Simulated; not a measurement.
# Simulated STM of Au(100)-(3x1)-Cl, hollow site, part 3 of 3

Wanted: filled- and empty-state images of Au(100)-(3x1)-Cl, hollow site.

Plane-wave DFT, PBEsol, built-in PAW (the session's first sound run).

So far, work function, upper face (eV): step 2 (relaxation) 5.70; step 3 (images and spectra) 5.74.

## 4. The same run with other settings

Level of this step: plane-wave DFT, PBEsol, built-in PAW; Tersoff-Hamann images.

A run with a changed input: it repeats the earlier run that gave the images with kpoints.mp_grid.grid from [8, 20, 1] to [2, 5, 1]; its output block differs too.

input.yaml

```yaml
crystal:
  lattice:
    - [8.6549870017, 0.0, 0.0]
    - [0.0, 2.8849956672, 0.0]
    - [0.0, 0.0, 24.4350574132]
  atoms:
    - { symbol: Au, position: [0.1666666667, 0.5, 0.3478608565] }
    - { symbol: Au, position: [0.5000000017, 0.5, 0.3478608565] }
    - { symbol: Au, position: [0.8333333317, 0.5, 0.3478608565] }
    - { symbol: Au, position: [1.7e-09, 0.0, 0.431347462] }
    - { symbol: Au, position: [0.3333333317, 0.0, 0.431347462] }
    - { symbol: Au, position: [0.6666666667, 0.0, 0.431347462] }
    - { symbol: Au, position: [0.1666666667, 0.5, 0.5156287864] }
    - { symbol: Au, position: [0.496897972, 0.5, 0.5144894838] }
    - { symbol: Au, position: [0.8364353613, 0.5, 0.5144894838] }
    - { symbol: Au, position: [-0.0137571361, 0.0, 0.5988350763] }
    - { symbol: Au, position: [0.3470904695, 0.0, 0.5988350763] }
    - { symbol: Au, position: [0.6666666667, 0.0, 0.59599046] }
    - { symbol: Cl, position: [0.1666666667, 0.5, 0.6696129935] }
kpoints:
  mp_grid: { grid: [2, 5, 1] }
hamiltonian:
  xc: pbesol
scf:
  occupations: { method: fermi_dirac, width: 0.05 }
  convergence: { dr2_threshold: 1.0e-09 }
  n_extra_bands: 26
efield:
  axis: 3
  dipole_correction: true
  ramp_position: 0.97
  ramp_width: 0.06
output:
  band_densities: [{ e_range: [-0.5, 0] }, { e_range: [0, 0.5] }]
  write_potential: true
  write_density: true
  volumetric_format: npy
```

Launch:

```sh
> dft run input.yaml --threads 4 --pin off --max-ram 6144MiB --backend cpu --events-out ev --progress --plain --runs-dir out
```

Numbers of over 12 decimals in the logs are rounded to 6 here.

The program printed:

```text
[...]
Crystal: 13 atoms, lattice volume = 610.134 Å³
Basis set: ecut = 420 eV, 11949 PW (Γ)
Bands: 144, of which v1, the nominal top of the filled ones, is band 118 counted from 1 (117 counted from 0)
Symmetry: 4 space group operations
[...]
k-points: 6 of 10
[...]
SCF iter   1: F=—  HF=-157143.098110 eV  |F-HF|=—  |Δ(HF+E_count)|=         —  Δρ=7.72e-3  dr2=2.38e0  ethr=1.77e-3  p=-0.116 e·Å  D=-3.43e-2 V/Å  ΔV_dip=0.84 eV  dr2_dipole=1.05e0  V_vac-E_F(+/−)=5.78/4.94 eV  ⟨swp⟩=8.2  Hψ=3886  notcnv=0  defer=69
[...]
SCF iter  14: F=-157142.949878 eV  HF=-157142.949878 eV  |F-HF|=8.73e-10  |Δ(HF+E_count)|=  6.40e-10  Δρ=1.47e-7  dr2=2.51e-10  ethr=1.00e-12  p=-0.061 e·Å  D=-1.82e-2 V/Å  ΔV_dip=0.45 eV  dr2_dipole=2.86e-12  V_vac-E_F(+/−)=5.83/5.38 eV  ⟨swp⟩=16.3  Hψ=3612  notcnv=0
SCF 1 converged in 14 iterations: F = -157142.949878 eV  dr2 = 2.51e-10
[...]
SCF converged after 14 iterations
Free energy (F): -157142.949878 eV
[...]
Internal energy: -157142.887999 eV  (E = F + TS)
E sigma→0 (E₀):  -157142.918938 eV
Entropy (-TS):   -0.061880 eV (-4.760 meV/atom)
Fermi energy:    3.370922 eV
Dipole field:    D = -0.018225 V/Å  (p = -0.061452 e·Å, saw-weighted, corrected)
Work function:   Φ+ = 5.8282 eV   Φ− = 5.3829 eV
[...]
--- Band table (eV; the first three rows and the last of 6) ---
  k-point 0: bands = [... 114 lower, 1.7840, 1.8620, 1.9391, 1.9781, 3.1068, 3.3512, 3.3894, 4.1835, ... 22 higher]
  k-point 1: bands = [... 114 lower, 1.8818, 1.9348, 2.3142, 2.7038, 3.1682, 4.2907, 4.3556, 5.2951, ... 22 higher]
  k-point 2: bands = [... 114 lower, 2.9622, 2.9862, 4.1082, 4.5412, 4.7767, 5.5036, 6.0564, 6.2988, ... 22 higher]
  k-point 5: bands = [... 114 lower, 3.0918, 3.3636, 4.7411, 5.0444, 5.3768, 5.4352, 6.0340, 6.0722, ... 22 higher]
--- Band densities, each state counted as filled ---
  window                                       electrons  max residual (eV)  cut levels
  e_range: [-0.5, 0]                            3.600000             1.9e-6           0
  e_range: [0, 0.5]                             0.600000             1.5e-5           0
```

It took 20 s on 4 threads of Arm Neoverse V2, shared host; peak memory 2 GiB; 80 s of CPU time.

```tsv
quantity	this run	earlier run	difference
work function, upper face (eV)	5.828	5.740	0.089
work function, lower face (eV)	5.383	5.208	0.17
dipole along the normal (e·Å)	-0.06145	-0.07331	0.012
decay constant at -0.5 V (Å⁻¹)	1.405	1.381	0.024
corrugation at -0.5 V, setpoint from 2.5 Å (Å)	1.409	1.324	0.085
decay constant at +0.5 V (Å⁻¹)	1.406	1.343	0.063
```

What moves beyond 0.01 in its unit (for the dipole 0.5 % and 5e-5 e·Å, for corrugations under 0.1 Å a tenth of their size): dipole along the normal (+0.0119 e·Å), work function, lower face (+0.175 eV), work function, upper face (+0.0887 eV), corrugation at -0.5 V, setpoint from 2.5 Å (+0.0852 Å) and decay constant at +0.5 V (+0.0629 Å⁻¹), among others.

The change shows in the results, which are not taken further.

## 5. Varying the input

An input spoilt on purpose, to show how the run answers: it repeats the earlier run that gave the images with efield.ramp_position from 0.97 to 0.489, and scf.max_iter set to 100; its output block differs too.

input.yaml, as its differences from that of step 4:

```diff
@@ -20,3 +20,3 @@
 kpoints:
-  mp_grid: { grid: [2, 5, 1] }
+  mp_grid: { grid: [8, 20, 1] }
 hamiltonian:
@@ -27,2 +27,3 @@
   n_extra_bands: 26
+  max_iter: 100
 efield:
@@ -30,3 +31,3 @@
   dipole_correction: true
-  ramp_position: 0.97
+  ramp_position: 0.489
   ramp_width: 0.06
```

The program printed:

```text
scf.n_extra_bands = 26 over 118 filled bands (N_el = 235.0): the run solves 144 bands
Engine: dft, aarch64-unknown-linux-gnu
Pseudopotentials: kind: paw
Pseudopotential: Au, paw, valence charge 19, recommended cutoff 420 eV (normal), Au.paw
Pseudopotential: Cl, paw, valence charge 7, recommended cutoff 420 eV (normal), Cl.paw
Functional definition: PBEsol
  exchange = pbesol_x
  correlation = pbesol_c
Crystal: 13 atoms, lattice volume = 610.134 Å³
Basis set: ecut = 420 eV, 11949 PW (Γ)
Bands: 144, of which v1, the nominal top of the filled ones, is band 118 counted from 1 (117 counted from 0)
Symmetry: 4 space group operations
Space group: Pmm2 (ITA 25), of the structure as read, at distance tolerance 8.5e-5 Å
k-points: 55 of 160
Non-local potential: Au, projectors of the file, l = 0: 3, l = 1: 2, l = 2: 2, l = 3: 1
Non-local potential: Cl, projectors of the file, l = 0: 2, l = 1: 2, l = 2: 2
PAW form: soft (Blöchl's): semilocal exchange-correlation on the pseudo side does not see the compensation charge
PAW frozen core: Au, regenerated for the run's functional, and the local potential with it (the file was generated under x = pbe(κ = 0.804, μ = 0.219515), c = pbe(β = 0.066725))
PAW frozen core: Cl, regenerated for the run's functional, and the local potential with it (the file was generated under x = pbe(κ = 0.804, μ = 0.219515), c = pbe(β = 0.066725))
PAW one-centre angular grid: Au, 590 points (default); XC on 64 Gauss nodes
PAW one-centre angular grid: Cl, 110 points (default); XC on 64 Gauss nodes
Initial density: superposition of atomic densities (neutral atoms: chi_scale 0, normalization atom), corrected by the library's trained network
Initial wavefunctions: pseudopotential atomic-orbital guess
Functional: x = pbesol(κ = 0.804, μ = 0.123457), c = pbesol(β = 0.046)
Error: efield: ion 6 (Au) at fractional coordinate 0.5156 along the field axis lies inside the sawtooth ramp with 2 of the planes that the density is read on at each end, [0.4779, 0.5601] — the ramp must sit in vacuum (an ion there feels the fictitious reversed slope); set or move the ramp (efield.ramp_position / ramp_width) or move the geometry
```

Run time: 0.61 s. Hardware: 4 threads; peak memory 1.8 GiB.

The program refused the input before any cycle.

The program's message: “Error: efield: ion 6 (Au) at fractional coordinate 0.5156 along the field axis lies inside the sawtooth ramp with 2 of the planes that the density is read on at each end, [0.4779, 0.5601] — the ramp m …”

The fault put into the input: the ramp among the atoms.

## 6. What came out

```
work function                                                         : 5.74 eV
filled states, sample bias -0.1 V, setpoint the mean density at 2.5 Å : corrugation 1.1 Å, highest over Cl
filled states, sample bias -0.1 V, setpoint the mean density at 4 Å   : corrugation 0.70 Å, highest over Cl
filled states, sample bias -0.5 V, setpoint the mean density at 2.5 Å : corrugation 1.3 Å, highest over Cl
filled states, sample bias -0.5 V, setpoint the mean density at 4 Å   : corrugation 0.98 Å, highest over Cl
filled states, sample bias -1 V, setpoint the mean density at 4 Å     : corrugation 1.2 Å, highest over Cl
empty states, sample bias +0.1 V, setpoint the mean density at 2.5 Å  : corrugation 1.4 Å, highest over Cl
empty states, sample bias +0.1 V, setpoint the mean density at 4 Å    : corrugation 1.0 Å, highest over Cl
empty states, sample bias +0.5 V, setpoint the mean density at 2.5 Å  : corrugation 1.1 Å, highest over Cl
empty states, sample bias +0.5 V, setpoint the mean density at 4 Å    : corrugation 0.75 Å, highest over Cl
empty states, sample bias +1 V, setpoint the mean density at 2.5 Å    : corrugation 1.1 Å, highest over Cl
empty states, sample bias +1 V, setpoint the mean density at 4 Å      : corrugation 0.79 Å, highest over Cl
```

In words: The bright spots lie over Cl in the filled states and over Cl in the empty states, with corrugations from 0.70 to 1.4 Å. Between 3 and 5 Å the density falls as exp(−2κz) with κ from 1.29 to 1.40 Å⁻¹, so the current drops by a factor of 13 to 16 per ångström. Windows of 0.1 eV or less hold few states of the mesh, so their images are sensitive to sampling. The Tersoff-Hamann model takes an s-wave tip and leaves out forces between tip and sample. Images nearer than 3 Å are at the edge of what it can describe. The in-plane cell was held at the value typed in, not relaxed. Spin-orbit coupling is left out, which matters for the bands of elements this heavy.

[Logs are printed without paths, hosts, clocks, repeated set-up lines and the standing remarks that a program may print on its own settings, such as how far it seeks lower states.]

[Hosts, paths, dates, database ids (printed as entryN), source tags and the programs' standing remarks are cut or masked in the printed files.]
